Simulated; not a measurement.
# TlS4Br (built on the sites of a database entry of TlClO4), mode at q = (0, 0, -0.5) of 314.2i cm⁻¹, pattern of space group no. 160: energy from the parent against largest atomic shift, fitted and tested on a withheld row

System: TlS4Br (built on the sites of a database entry of TlClO4), mode at q = (0, 0, -0.5) of 314.2i cm⁻¹, pattern of space group no. 160, 2 Tl, 2 Br and 8 S in the cell. Cell as run: a = 6.617, b = 6.617, c = 11.460 Å, angles 90.0, 73.2, 60.0°, 12 atoms. From the study “TlS4Br (built on the sites of a database entry of TlClO4): following an unstable mode”.

Method: DFT PBEsol, scalar-relativistic, plane waves, PAW. Settings shared by all rows: cutoff 420 eV, Methfessel-Paxton occupations, smearing width 0.2 eV. Each path keeps the symmetry of its pattern, so a lower phase may lie along a pattern not tried. Spin-orbit coupling is left out, which can matter for the heavy elements here. A phonon run warned that its eigensolver left some bands unconverged in a pass. The starting cell was built on a prototype and not taken from a measurement, so the phase need not exist.

The table, with one value held back:

```csv
largest atomic shift (Å),energy from the parent (meV/atom)
0,0.0
0.04,-3.1
0.08,?
0.14,-36.3
0.22,-82.7
0.32,-147.5
0.45,-197.4
0.6,-127.7
```

**Question.** What energy from the parent should the row at largest atomic shift = 0.08 Å hold? Fit a suitable law to the other rows.

**Law.** Measured from the parent, where it is zero, the energy is expanded in even powers of the amplitude, as for a mode whose two signs are alike. In symbols, E = c2 u² + c4 u⁴ + c6 u⁶, with energy from the parent in meV/atom.

**Fit.** Least squares on 6 rows gives c2 = -1968.25, c4 = 5447.16 and c6 = -2680.8.

```csv
largest atomic shift (Å),computed,fit,computed − fit
0.04,-3.1,-3.14,0.04
0.14,-36.3,-36.51,0.21
0.22,-82.7,-82.81,0.11
0.32,-147.5,-147.31,-0.19
0.45,-197.4,-197.46,0.06
0.6,-127.7,-127.69,-0.01
```

The quadratic term is negative, so the parent is unstable along this mode; the fit's minimum lies at u = 0.463 Å, 198 meV/atom down.

**Prediction.** At largest atomic shift = 0.08 Å the law predicts -12.37 meV/atom. The computed value is -12.3 meV/atom, within one unit of its last digit of the prediction. The row lies between fitted rows, so this is an interpolation. The miss is of the size of the rounding of the printed values.

Measured cost of this study's runs, whether or not they are used above (PBEsol, TlS4Br, cutoff 420 eV), all on 8 threads of Intel Xeon Platinum 8488C (Sapphire Rapids), shared host:

| run | atoms | k-mesh | q-mesh | runs | wall time |
| --- | --- | --- | --- | --- | --- |
| SCF | 6 | 4×4×4 | – | 1 | 0.6 s |
| cell relaxation | 6 | 4×4×4 | – | 1 | 4.3 s |
| cell relaxation | 6 | 8×8×8 | – | 2 | 4.4 to 5.7 s each |
| DFPT phonons | 6 | 8×8×8 | – | 1 | 36 s |
| DFPT phonons | 6 | 8×8×8 | 2×2×2 | 1 | 1.9 min |
| SCF | 12 | 9×9×9 | – | 8 | 14 to 16 s each |

[Logs are printed without paths, hosts, clocks, repeated set-up lines and the standing remarks that a program may print on its own settings, such as how far it seeks lower states.]

[Hosts, paths, dates, database ids (printed as entryN), source tags and the programs' standing remarks are cut or masked in the printed files.]
